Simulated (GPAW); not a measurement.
# 1T-VSe2 monolayer in an electric field, part 2 of 2

How does 1T-VSe2 monolayer screen a perpendicular field?

GPAW 26.7.0; GPAW, PAW setups; layer in a repeated cell with vacuum, relaxation of atoms and in-plane cell (the session's first sound run).

So far. Step 5 (In a field): The dipole is now -0.0292 e Å, against 3.5e-4 in the run without a field. Step 8 (Field on): The dipole is now 0.0292 e Å, against 3.5e-4 in the run without a field.

**9. In a field**

run.py reads:

```python
import json
import numpy as np
from ase import Atoms
from gpaw import GPAW, PW
from gpaw.external import ConstantElectricField

slab = Atoms(
    ['Se', 'V', 'Se'],
    positions=[
        [1.67580, 0.96752, 9.00000],
        [0.00000, 0.00000, 10.57771],
        [-0.00000, 1.93505, 12.15542]],
    cell=[[3.35159, 0.0, 0.0], [-1.6758, 2.90256, 0.0], [0.0, 0.0, 21.1554]],
    pbc=[True, True, False],
    magmoms=[0.0, 1.0, 0.0])

slab.calc = GPAW(mode=PW(400), xc='PBE', kpts={'size': (12, 12, 1), 'gamma': True},
                 occupations={'name': 'fermi-dirac', 'width': 0.05}, nbands='160%',
                 convergence={'density': 1e-05}, maxiter=200,
                 poissonsolver={'dipolelayer': 'xy'},
                 external=ConstantElectricField(0.2, [0, 0, 1]),
                 symmetry={'tolerance': 1e-3}, txt='slab.txt')
result = {}
energy = slab.get_potential_energy()
fermi = slab.calc.get_fermi_level()
v = slab.calc.get_electrostatic_potential().mean((0, 1)) - fermi
n = slab.calc.get_pseudo_density().mean((0, 1))
L = slab.cell[2, 2]
z = np.arange(len(v)) * L / len(v)
low, high = slab.positions[:, 2].min(), slab.positions[:, 2].max()
below, above = np.interp([low - 6.8, high + 6.8], z, v)
slopes = [np.interp(x, z, np.gradient(v, z)) for x in (low - 6.8, high + 6.8)]
eps = np.array([[slab.calc.get_eigenvalues(k, s) for k in range(len(slab.calc.get_ibz_k_points()))]
                for s in range(slab.calc.get_number_of_spins())]) - fermi
top, bottom = eps[eps < 0].max(), eps[eps > 0].min()
dipole = slab.get_dipole_moment()[2]
print(f'energy {energy:.4f} eV, Fermi level {fermi:.4f} eV, dipole {dipole:.5f} e A')
print(f'potential 6.8 A off the faces, from the Fermi level: lower {below:.4f} eV, upper {above:.4f} eV')
print(f'slope of the potential there: lower {slopes[0]:.5f}, upper {slopes[1]:.5f} eV/A')
print(f'nearest levels on the mesh: {top:.4f} and {bottom:.4f} eV')
print('magnetic moment', round(slab.get_magnetic_moment(), 3))
result.update(energy=energy, fermi=fermi, dipole=dipole, below=below, above=above, slopes=slopes, edges=[top, bottom],
              z=z.tolist(), v=v.tolist(), n=n.tolist(), positions=slab.positions.tolist(),
              forces=slab.get_forces(apply_constraint=False).tolist(), moments=slab.get_magnetic_moments().tolist())
json.dump(result, open('result.json', 'w'))
```

Command:

```bash
OMP_NUM_THREADS=1 OPENBLAS_NUM_THREADS=1 python run.py
```

Run time: 4.4 min. Hardware: 1 thread of Arm Neoverse V1, shared host; peak memory 0.44 GiB.

Electrostatic potential energy of an electron (without an applied field's), less the Fermi level, planar mean against z:

```csv
z (Å),"electrostatic potential energy of an electron (without an applied field's), less the Fermi level, planar mean (eV)"
0,5.00
1,5.55
2,5.55
3,5.55
4,5.55
5,5.55
6,5.54
7,5.40
8,2.84
9,-19.3
10,-5.69
11,-8.06
12,-18.0
13,0.354
14,4.27
15,4.45
16,4.46
17,4.46
18,4.46
19,4.46
20,4.46
21,4.76
```

The dipole is now 0.0583 e Å, against 3.5e-4 in the run without a field.

**10. In a field**

Edit run.py of step 9 so:

```diff
@@ -20,3 +20,3 @@
                  poissonsolver={'dipolelayer': 'xy'},
-                 external=ConstantElectricField(0.2, [0, 0, 1]),
+                 external=ConstantElectricField(0.3, [0, 0, 1]),
                  symmetry={'tolerance': 1e-3}, txt='slab.txt')
```

Elapsed: 4.4 min, on 1 thread; peak memory 0.44 GiB.

The electrostatic potential energy of an electron (without an applied field's), less the Fermi level, planar mean by z:

```csv
z (Å),"electrostatic potential energy of an electron (without an applied field's), less the Fermi level, planar mean (eV)"
0.0,5.01
0.5,5.82
1.0,5.82
1.5,5.82
2.0,5.82
2.5,5.82
3.0,5.82
3.5,5.82
4.0,5.82
4.5,5.82
5.0,5.82
5.5,5.82
6.0,5.81
6.5,5.78
7.0,5.67
7.5,5.19
8.0,3.07
8.5,-5.40
9.0,-19.1
9.5,-7.65
10.0,-5.64
10.5,-12.9
11.0,-8.10
11.5,-5.79
12.0,-18.2
12.5,-11.6
13.0,0.130
13.5,3.32
14.0,4.01
14.5,4.15
15.0,4.19
15.5,4.19
16.0,4.19
16.5,4.19
17.0,4.19
17.5,4.19
18.0,4.19
18.5,4.19
19.0,4.19
19.5,4.19
20.0,4.19
20.5,4.19
21.0,4.64
```

The dipole is now 0.0875 e Å, against 3.5e-4 in the run without a field.

**11. The series**

The members are put on one axis.

This step: induced dipole against applied field (GPAW 26.7.0).

Table of dipole along the normal by field:

| field (V/Å) | dipole along the normal (e·Å) |
| --- | --- |
| -0.200 | -0.0583 |
| -0.100 | -0.0292 |
| -0.050 | -0.0146 |
| 0.000 | 3.5e-4 |
| 0.050 | 0.0146 |
| 0.100 | 0.0292 |
| 0.200 | 0.0583 |
| 0.300 | 0.0875 |

**12. A changed run**

One more run, with changed settings.

This step: GPAW, PAW setups; slab in vacuum (GPAW 26.7.0).

Edit run.py of step 10 so:

```diff
@@ -4,3 +4,2 @@
 from gpaw import GPAW, PW
-from gpaw.external import ConstantElectricField
 
@@ -17,6 +16,5 @@
 slab.calc = GPAW(mode=PW(400), xc='PBE', kpts={'size': (12, 12, 1), 'gamma': True},
-                 occupations={'name': 'fermi-dirac', 'width': 0.05}, nbands='160%',
-                 convergence={'density': 1e-05}, maxiter=200,
+                 occupations={'name': 'fermi-dirac', 'width': 0.05}, nbands='100%',
+                 convergence={'density': 1e-05}, maxiter=50,
                  poissonsolver={'dipolelayer': 'xy'},
-                 external=ConstantElectricField(0.3, [0, 0, 1]),
                  symmetry={'tolerance': 1e-3}, txt='slab.txt')
```

Wall time 68 s (1 thread); peak memory 0.23 GiB.

The run finished. A setting was moved off its sound value on purpose, so it serves as a test and not as the result.

The fault put into the input: too few bands (nbands = "100 % of the filled bands").

Side by side:

| quantity | this run | sound run | difference |
| --- | --- | --- | --- |
| upper work function (eV) | 4.9998 | 4.9998 | 4.1e-5 |
| lower work function (eV) | 5.0034 | 5.0034 | 4.1e-5 |
| sum of the site moments (μB) | 0.63273 | 0.63315 | -4.2e-4 |

**13. Summary of results**

```yaml
work_function_both_faces: 5.00 eV
dipole_along_the_normal: 3.5e-4 e Å, near the numerical noise
induced_dipole_per_field: 0.292 e Å per V/Å
out_of_plane_polarisability_per_area_alpha_eps_0_a: 5.42 Å
```

What this shows: The field induces 0.292 e Å per V/Å, a polarisable thickness α/(ε0 A) of 5.42 Å beside 3.16 Å between the outermost nuclei. A perfect conductor would give the distance between its two image planes; a dielectric of thickness t gives t(1 - 1/ε). The induced dipole is linear in the field over this range. The small printed dipole stands for a step of -6.4 meV from the lower to the upper face, and the probes find -3.6 meV; values this small are near the numerical noise of both. One magnetic start was tried; another order may lie lower. The layer's cell and atoms come from the relaxation; spin-orbit coupling and temperature are left out.

[Logs are printed without paths, hosts, clocks, repeated set-up lines and the standing remarks that a program may print on its own settings, such as how far it seeks lower states.]

[Hosts, paths, dates, database ids (printed as entryN), source tags and the programs' standing remarks are cut or masked in the printed files.]
